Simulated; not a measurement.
**From PBEsol to G0W0: Te2Pd (1T monolayer)**

Wanted: the fundamental gap of Te2Pd (1T monolayer) with a many-body correction, and what it costs.

Main program and level: unnamed code; PBEsol, then G0W0 on it, plane waves, PAW.

### Step 1. Starting point

The cell holds 3 atoms: 1 Pd and 2 Te. Cell: a = 3.971 Å, b = 3.971 Å, c = 28.600 Å, α = 90.0°, β = 90.0°, γ = 120.0°. Vacuum lies along c.

The structure was relaxed with PBEsol. The runs that relaxed it are not among those shown. Spin-orbit coupling is left out unless a step names it. The default PAW set here is soft_2. Its files were made with PBE. The Coulomb interaction is cut off across the vacuum.

### Step 2. Bands along the symmetry lines

The cheap functional maps the bands first; the places of the edges decide which points the dearer methods must see.

This step: DFT, PBEsol, plane waves, PAW.

input.yaml reads:

```yaml
crystal:
  lattice:
    - [3.9710432562, 0.0, 0.0]
    - [-1.9855216281, 3.4390243394, 0.0]
    - [0.0, 0.0, 28.6]
  atoms:
    - { symbol: Pd, position: [0.0, 0.0, 0.5] }
    - { symbol: Te, position: [0.3333333333, 0.6666666667, 0.5475690904] }
    - { symbol: Te, position: [0.6666666667, 0.3333333333, 0.4524309096] }
  periodic: [true, true, false]
kpoints:
  mp_grid: { grid: [6, 6, 1] }
  band_path:
    path:
      - [0, 0, 0]
      - [0.5, 0, 0]
      - [0.3333333333333, 0.3333333333333, 0]
      - [0, 0, 0]
    npoints: 10
hamiltonian:
  xc: pbesol
scf:
  occupations: { method: fermi_dirac, width: 0.02 }
  n_extra_bands: 5
output:
  eigenvalues: true
  write_density: true
  write_potential: true
  elf: true
  volumetric_format: npy
```

Run with:

```
> dft run input.yaml --threads 4 --pin off --max-ram 13824MiB --backend cpu --events-out ev --progress --plain --runs-dir out
```

Numbers of over 12 decimals in the logs are rounded to 6 here.

What it wrote:

```text
scf.n_extra_bands = 5 over 25 filled bands (N_el = 50.0): the run solves 30 bands
Engine: dft, aarch64-unknown-linux-gnu
Pseudopotentials: kind: paw
Pseudopotential: Pd, paw, valence charge 18, recommended cutoff 420 eV (normal), Pd.paw
Pseudopotential: Te, paw, valence charge 16, recommended cutoff 420 eV (normal), Te.paw
Functional definition: PBEsol
  exchange = pbesol_x
  correlation = pbesol_c
Crystal: 3 atoms, lattice volume = 390.576 Å³
Basis set: ecut = 420 eV, 7715 PW (Γ)
Bands: 30, of which v1, the nominal top of the filled ones, is band 25 counted from 1 (24 counted from 0)
Symmetry: 12 space group operations
Space group: P-3m1 (ITA 164), of the structure as read, at distance tolerance 7.3e-5 Å
k-points: 7 of 36
Non-local potential: Pd, projectors of the file, l = 0: 2, l = 1: 2, l = 2: 2, l = 3: 1
Non-local potential: Te, projectors of the file, l = 0: 2, l = 1: 2, l = 2: 2, l = 3: 2
PAW form: soft (Blöchl's): semilocal exchange-correlation on the pseudo side does not see the compensation charge
PAW frozen core: Pd, regenerated for the run's functional, and the local potential with it (the file was generated under x = pbe(κ = 0.804, μ = 0.219515), c = pbe(β = 0.066725))
PAW frozen core: Te, regenerated for the run's functional, and the local potential with it (the file was generated under x = pbe(κ = 0.804, μ = 0.219515), c = pbe(β = 0.066725))
PAW one-centre angular grid: Pd, 590 points (default); XC on 64 Gauss nodes
PAW one-centre angular grid: Te, 590 points (default); XC on 64 Gauss nodes
Initial density: superposition of atomic densities (neutral atoms: chi_scale 0, normalization atom), corrected by the library's trained network
Initial wavefunctions: pseudopotential atomic-orbital guess
Functional: x = pbesol(κ = 0.804, μ = 0.123457), c = pbesol(β = 0.046)
SCF iter   1: F=—  HF=-20710.299428 eV  |F-HF|=—  |Δ(HF+E_count)|=         —  Δρ=4.12e-3  dr2=8.90e-2  ethr=1.77e-3  ⟨swp⟩=16.0  Hψ=1536  notcnv=0
preconditioner: auto → Resta (q_TF=auto, 1.937 Å⁻¹)  ε∞=2.1  [insulator: Δε(μ)=0.533 eV  Ē_g=8.259 eV  σ=0.020 eV  W_gap=1.00  n_scr=46 (ndim 8)  ℏωp=8.8 eV  f_vac=0.765  D(μ)=0.00/eV (n_scr^D=0)  ε∞_Penn≈2.1  vacuum switching on, ρ_ref=4.9e-3 e/Å³]
SCF iter   2: F=—  HF=-20710.305349 eV  |F-HF|=—  |Δ(HF+E_count)|=   5.92e-3  Δρ=4.58e-3  dr2=1.39e-1  ethr=1.78e-4  ⟨swp⟩=4.3  Hψ=585  notcnv=0  defer=2
SCF iter   3: F=—  HF=-20710.284505 eV  |F-HF|=—  |Δ(HF+E_count)|=   2.08e-2  Δρ=7.25e-4  dr2=3.47e-3  ethr=1.78e-4  ⟨swp⟩=3.0  Hψ=331  notcnv=0  defer=2
SCF iter   4: F=—  HF=-20710.284302 eV  |F-HF|=—  |Δ(HF+E_count)|=   2.02e-4  Δρ=3.41e-4  dr2=9.82e-4  ethr=6.95e-6  ⟨swp⟩=4.3  Hψ=534  notcnv=0  defer=2
SCF iter   5: F=—  HF=-20710.284016 eV  |F-HF|=—  |Δ(HF+E_count)|=   2.86e-4  Δρ=8.36e-5  dr2=4.67e-5  ethr=1.96e-6  ⟨swp⟩=3.3  Hψ=424  notcnv=0  defer=2
SCF iter   6: F=—  HF=-20710.284094 eV  |F-HF|=—  |Δ(HF+E_count)|=   7.76e-5  Δρ=2.23e-5  dr2=2.94e-6  ethr=9.34e-8  ⟨swp⟩=3.4  Hψ=443  notcnv=0  defer=2
SCF iter   7: F=-20710.284094 eV  HF=-20710.284094 eV  |F-HF|=6.57e-8  |Δ(HF+E_count)|=   6.00e-7  Δρ=3.96e-6  dr2=8.32e-8  ethr=2.00e-10  ⟨swp⟩=8.7  Hψ=1096  notcnv=0
SCF 1 converged in 7 iterations: F = -20710.284094 eV  dr2 = 8.32e-8
  greatest PAW one-centre occupation: 0.999 electrons in one spin orbital (limit 2), on the Pd atom at site 0 (counted from 0), in its partial waves of l = 0
NSCF: frozen V_eff on 31 k-points
WARN: The output density's exchange-correlation potential varies sharply where the density is thin. Do not read a vacuum level from v_tot or v_xc, or from such a field of the output density. On a cell that repeats whose density bears no net charge and no dipole along the vacuum's axis use v_es (v_loc + v_h of the components); under efield.dipole_correction with no amplitude use v_es + v_field, which holds any externa [...]
SCF converged after 7 iterations
Free energy (F): -20710.284094 eV
Harris-Foulkes:  -20710.284094 eV  (|F-HF|=6.57e-8)
Internal energy: -20710.284093 eV  (E = F + TS)
E sigma→0 (E₀):  -20710.284094 eV
Entropy (-TS):   -0.000001 eV (-0.000 meV/atom)
Fermi energy:    -4.410055 eV
--- Per-component energies (eV) ---
  E_band       = -1556.211553
  E_kinetic    = 875.821222
  E_local      = -100417.180305  (includes V_loc(G=0)·N_el)
  E_nonlocal   = -397.559885
  E_hartree    = 49946.351218
  E_xc         = -414.734931
  E_vxc        = -419.895673  (∫ρ·V_xc dr)
  E_paw        = -12854.197789  (= ΣΔE_a)
  E_vpaw       = -1090.103538  (= ΣTr[D̂ρ^β])
  E_aug_tail   = -0.000177  (compensation charges beyond the density's cutoff)
  E_ewald      = 42550.164399
  E_core_change = 1.052154  (= ΣΔE_core)
  E_smearing   = -0.000001  (= −TS)
  E_closure    = -0.000000  (closes the sum)
  Σ components = -20710.284094   (vs F -20710.284094, Δ=0.00e0)
--- Band table (eV; the first three rows and the last of 7) ---
  k-point 0: bands = [... 21 lower, -6.6999, -5.3731, -4.6346, -4.6346, -2.8769, -2.8769, -0.6855 (-0.6877°), -0.6612, ... 1 higher]
  k-point 1: bands = [... 21 lower, -7.0168, -5.7165, -5.0751, -4.9639, -4.1628, -3.0582, -0.2401 (-0.2434°), -0.1237, ... 1 higher]
  k-point 2: bands = [... 21 lower, -7.5276, -7.0030, -6.1239, -5.8006, -3.9225, -3.1037, -0.8018, 0.4252, ... 1 higher]
  k-point 6: bands = [... 21 lower, -8.0886, -7.2257, -6.7511, -6.7511, -4.0551, -4.0551, 0.3889, 1.8628, ... 1 higher]
  ° read free of the cell's end (the report's vacuum.weakly_bound_levels)
```

Elapsed: 3.7 s, on 4 threads of Arm Neoverse V1, shared host; peak memory 0.69 GiB; 14 s of CPU time.

Reading the cycles: dr2 is the Hartree energy of the density residual (eV), the measure of convergence; HF is the Harris–Foulkes estimate of the energy, which meets the free energy F at convergence.

Numbers from this step:

```
filled bands                    : 25
gap                             : 0.2535 eV
valence top at                  : Γ
conduction bottom at            : k = (0.200, 0.000, 0.000)
least direct gap                : 0.5562 eV
cell height                     : 28.60 Å
thickness between outer atoms   : 2.721 Å
ionisation potential (top face) : 4.635 eV
electron affinity (top face)    : 4.381 eV
```

The gap is indirect, with the least direct gap 0.30 eV higher.

Electronic bands along the path, in eV, zero at the top of the highest nominally filled band:

| point | band 22 | band 23 | band 24 | band 25 | band 26 | band 27 | band 28 | band 29 |
| --- | --- | --- | --- | --- | --- | --- | --- | --- |
| Γ | -2.07 | -0.74 | 0.00 | 0.00 | 1.76 | 1.76 | 3.95 | 3.97 |
| halfway | -2.71 | -1.71 | -0.94 | -0.59 | 0.32 | 1.53 | 4.25 | 4.81 |
| M | -3.31 | -2.78 | -2.18 | -1.75 | 1.10 | 1.55 | 3.57 | 4.96 |
| halfway | -3.36 | -3.14 | -2.01 | -1.76 | 0.70 | 1.00 | 4.53 | 5.99 |
| K | -3.45 | -2.59 | -2.12 | -2.12 | 0.58 | 0.58 | 5.02 | 6.50 |
| halfway | -2.92 | -1.77 | -1.71 | -0.44 | 0.57 | 0.88 | 4.92 | 5.03 |
| Γ | -2.07 | -0.74 | 0.00 | 0.00 | 1.76 | 1.76 | 3.95 | 3.97 |

Electrostatic potential energy in the ca plane at fractional y = 0.000, with atoms of Pd within 0.2 Å of it. With pseudopotentials it is smooth inside the atoms' cores, unlike the true potential.

Values in eV, 6 rows by 16 columns, each cell a mean:
```
  0   0   0   0   0   0  -1  -5 -30 -22  -2   0   0   0   0   0
  0   0   0   0   0   0  -2  -5 -11  -8  -4  -1   0   0   0   0
  0   0   0   0   0   0  -4  -9  -4  -6  -8  -2   0   0   0   0
  0   0   0   0   0   0  -3  -8  -4  -6  -7  -1   0   0   0   0
  0   0   0   0   0   0  -1  -4 -18 -11  -3  -1   0   0   0   0
  0   0   0   0   0   0  -1  -6 -32 -24  -2   0   0   0   0   0
```
Columns run along c (16.0 Å, from fractional 0.20 to 0.76 of the cell; values clipped at the 3rd and 97th percentile), rows up along a (4.0 Å). Atoms in or near the plane, at fractional coordinates: Pd at (0.50, 0.00).

ELF in the ca plane at fractional y = 0.000, with atoms of Pd within 0.2 Å of it. It is the smooth field of the valence electrons, not physical close to the nuclei.

Ten even steps from '0' (0.00) to '9' (0.68), each cell a mean:
```
00000000000000000012247667532100000000000000
00000000000000000123334675333311000000000000
00000000000000013466654333567653200000000000
00000000000000136898875335778887521000000000
00000000000001258998776335678999631000000000
00000000000001247998776335778998631000000000
00000000000000124678775334678875310000000000
00000000000000001245543454355432100000000000
00000000000000000012336776432210000000000000
00000000000000000012248547632100000000000000
```
Columns run along c (16.0 Å, from fractional 0.20 to 0.76 of the cell), rows up along a (4.0 Å). Atoms in or near the plane, at fractional coordinates: Pd at (0.50, 0.00).

### Step 3. G0W0 on the 6×6×1 mesh

Now the one-shot GW correction: screening in the RPA, then the self-energy of the levels asked for.

This step: G0W0 on PBEsol, plane waves, PAW.

input.yaml, the sections that differ from step 2:

```yaml
kpoints:
  mp_grid: { grid: [6, 6, 1] }
scf:
  occupations: { method: fixed }
  convergence: { dr2_threshold: 1.0e-10 }
gw:
  n_empty_bands: 519
  ecut_chi: 70.0
  qp_bands: [v2, c2]
  qp_kpoints: band_edges
  screening: { model: contour_deformation }
# crystal, hamiltonian: as in step 2
# output: removed
```

What it wrote:

```text
[...]
Crystal: 3 atoms, lattice volume = 390.576 Å³
Basis set: ecut = 420 eV, 7715 PW (Γ)
Bands: 30, of which v1, the nominal top of the filled ones, is band 25 counted from 1 (24 counted from 0)
Symmetry: 12 space group operations
[...]
k-points: 7 of 36
[...]
SCF iter   1: F=—  HF=-20710.303671 eV  |F-HF|=—  |Δ(HF+E_count)|=         —  Δρ=4.23e-3  dr2=8.88e-2  ethr=1.77e-3  ⟨swp⟩=6.4  Hψ=1044  notcnv=0  defer=21
[...]
SCF iter  10: F=-20710.284094 eV  HF=-20710.284094 eV  |F-HF|=3.27e-11  |Δ(HF+E_count)|=  4.73e-11  Δρ=5.68e-8  dr2=9.68e-12  ethr=1.00e-12  ⟨swp⟩=21.7  Hψ=1243  notcnv=0
SCF 1 converged in 10 iterations: F = -20710.284094 eV  dr2 = 9.68e-12
[...]
NSCF: frozen V_eff on 7 k-points
G₀W₀ screening: q 1/7
[... further progress lines ...]
SCF converged after 10 iterations
Free energy (F): -20710.284094 eV
[...]
Internal energy: -20710.284094 eV  (E = F + TS)
E sigma→0 (E₀):  -20710.284094 eV
Fermi energy:    -4.634485 eV
[...]
--- Band table (eV; the first three rows and the last of 7) ---
  k-point 0: bands = [... 21 lower, -6.6998, -5.3729, -4.6345, -4.6345, -2.8767, -2.8767, -0.6851 (-0.6873°), -0.6610, ... 1 higher]
  k-point 1: bands = [... 21 lower, -7.0167, -5.7164, -5.0750, -4.9637, -4.1626, -3.0581, -0.2397 (-0.2431°), -0.1233, ... 1 higher]
  k-point 2: bands = [... 21 lower, -7.5275, -7.0029, -6.1238, -5.8004, -3.9223, -3.1035, -0.8017, 0.4255, ... 1 higher]
  k-point 6: bands = [... 21 lower, -8.0886, -7.2256, -6.7510, -6.7510, -4.0550, -4.0550, 0.3890, 1.8631, ... 1 higher]
  ° read free of the cell's end (the report's vacuum.weakly_bound_levels)
--- G₀W₀: contour deformation, 8 samples at zero and on the imaginary axis and 1 off it, 36 q-points, 519 empty bands' worth ---
  eigenvalues of the whole cell's RPA ε∞ on this k-mesh (on a slab, of 1 + 4πα/V) = 1.1833, 12.1819, 12.1819; static W/v taken at q = 0 is 0.279140
  gw.qp_kpoints: band_edges: 6 of 7 stored k-points solved, in 1 pass; an edge of the gap read off the rows below is read off those points alone
    valence top: of the k-points left out ik 3 came nearest to being solved in a further pass, in band 25 (counted from 1, as in the quasiparticle table): it holds the edge there only if its correction is more favourable than any solved in that band by at least 1.691 eV; those differ by 0.127 eV
    conduction bottom: of the k-points left out ik 3 came nearest to being solved in a further pass, in band 26 (counted from 1, as in the quasiparticle table): it holds the edge there only if its correction is more favourable than any solved in that band by at least 0.582 eV; those differ by 0.084 eV
  `?` marks the rows in doubt; gw_qp.tsv's column doubts and the gw_qp event give each row's grounds
    ik  band        ε_KS         Σx   Σc(E_QP)       V_xc       Z   E_QP_lin       E_QP  E_QP is
     0    24     -4.6345   -15.8407     0.5720   -15.2066  0.6557    -4.6969    -4.6966  root
     0    25     -4.6345   -15.8407     0.5720   -15.2066  0.6557    -4.6969    -4.6966  root
     0    26     -2.8767   -16.6884    -2.7205   -19.7898  0.6479    -2.4861    -2.4959  root
     0    27     -2.8767   -16.6884    -2.7205   -19.7898  0.6479    -2.4861    -2.4959  root
     1    24     -5.0750   -17.5485     1.1668   -16.3263  0.6628    -5.1268    -5.1304  root
     1    25     -4.9637   -14.1993     0.7232   -13.3419  0.6412    -5.0997    -5.0980  root
     1    26     -4.1626   -15.7178    -2.1903   -18.2491  0.6563    -3.8096    -3.8216  root
     1    27     -3.0581   -15.3563    -2.9462   -18.6411  0.6276    -2.7111    -2.7194  root
     2    24     -6.1238   -18.3149     1.8649   -16.3762  0.6376    -6.1981    -6.1975  root
     2    25     -5.8004   -17.0398     1.4294   -15.5382  0.6302    -5.8730    -5.8727  root
     2    26     -3.9223   -15.0251    -2.3920   -17.7137  0.6394    -3.6136    -3.6257  root
     2    27     -3.1035   -15.1643    -3.0347   -18.5334  0.6201    -2.7627    -2.7691  root
     4    24     -6.3453   -21.6269     2.4770   -19.1378  0.6391    -6.3574    -6.3573  root
     4    25     -5.0718   -16.0805     1.0213   -14.9552  0.6432    -5.1769    -5.1758  root
     4    26     -4.0664   -14.4183    -2.5387   -17.2722  0.6493    -3.7386    -3.7512  root
     4    27     -3.7536   -14.6702    -2.6517   -17.6341  0.6349    -3.4303    -3.4413  root ?
     5    24     -6.7776   -20.9711     2.8735   -18.0455  0.6217    -6.8307    -6.8298  root
     5    25     -6.0610   -18.3660     1.9545   -16.3307  0.6337    -6.1422    -6.1418  root
     5    26     -4.0762   -14.6189    -2.5107   -17.4407  0.6468    -3.7541    -3.7651  root
     5    27     -3.5329   -14.8517    -3.0204   -18.1923  0.6218    -3.1976    -3.2127  root
     6    24     -6.7510   -24.4463     3.5418   -20.8976  0.6139    -6.7580    -6.7580  root
     6    25     -6.7510   -24.4463     3.5418   -20.8976  0.6139    -6.7580    -6.7580  root
     6    26     -4.0550   -14.2012    -2.7128   -17.2230  0.6413    -3.7342    -3.7459  root
     6    27     -4.0550   -14.2012    -2.7128   -17.2230  0.6413    -3.7342    -3.7459  root
```

Elapsed: 3.7 min, on 4 threads; peak memory 3.6 GiB; 14 min of CPU time.

Numbers from this step:

```
bands summed                                 : 544
plane waves in the screening matrix          : 537
q-points in the mesh                         : 36
G0W0 gap on the mesh                         : 0.8750 eV
k of the valence top                         : 0, 0, 0
k of the conduction bottom                   : 0, 0.1667, 0
starting gap on the mesh                     : 0.4718 eV
Z at the valence top                         : 0.6557
Z at the conduction bottom                   : 0.6563
least direct G0W0 gap on the computed points : 1.276 eV
```

The gap on the mesh goes from 0.47 eV to 0.87 eV, a correction of +0.40 eV. Between the two edge states, bare exchange in place of the xc potential would open the gap by 3.17 eV, and correlation takes back 2.76 eV. The start differs from the 0.25 eV found before because this mesh misses an edge.

Limits: finite bands, cutoff and mesh; coarse mesh for a sheet; no spin polarisation; d states lean on the start; no spin-orbit coupling. v1 is the top filled band, c1 the lowest empty one. Levels before and after the correction, in eV, zero at the valence-band top of each column:

|  | conduction bottom | valence top |
| --- | --- | --- |
| Kohn-Sham | 0.47 | 0.00 |
| G0W0 | 0.87 | 0.00 |

|  | level | occupation | energy (eV) |
| --- | --- | --- | --- |
| Kohn-Sham | Γ v2-v1 | 2 | 0.000 |
| Kohn-Sham | Γ c1-c2 | 0 | 1.758 |
| Kohn-Sham | (0 0.167 0) v2 | 2 | -0.441 |
| Kohn-Sham | (0 0.167 0) v1 | 2 | -0.329 |
| Kohn-Sham | (0 0.167 0) c1 | 0 | 0.472 |
| Kohn-Sham | (0 0.167 0) c2 | 0 | 1.576 |
| G0W0 | Γ v2-v1 | 2 | 0.000 |
| G0W0 | Γ c1-c2 | 0 | 2.201 |
| G0W0 | (0 0.167 0) v2 | 2 | -0.434 |
| G0W0 | (0 0.167 0) v1 | 2 | -0.401 |
| G0W0 | (0 0.167 0) c1 | 0 | 0.875 |
| G0W0 | (0 0.167 0) c2 | 0 | 1.977 |

How the two edges are built up, in eV (the quasiparticle level is the starting level plus Σx plus Σc less Vxc):

| run | edge | start | Σx | Σc | Vxc | Z | QP |
| --- | --- | --- | --- | --- | --- | --- | --- |
| G0W0 | valence top | -4.63 | -15.84 | 0.57 | -15.21 | 0.66 | -4.70 |
| G0W0 | conduction bottom | -4.16 | -15.72 | -2.19 | -18.25 | 0.66 | -3.82 |

(Part 1 of 2 ends here.)

[Paths, hosts, dates, memory and timing lines, banners, echoed tables and standing remarks are left out of the program output.]

[Logs are printed without paths, hosts, clocks, repeated set-up lines and the standing remarks that a program may print on its own settings, such as how far it seeks lower states.]

[Runs of the session that timed out or met a known fault of the program may be left out.]

[Cells called generated may have been cut or substituted from an entry of the Crystallography Open Database or the Materials Project.]

[Hosts, paths, dates, database ids (printed as entryN), source tags and the programs' standing remarks are cut or masked in the printed files.]
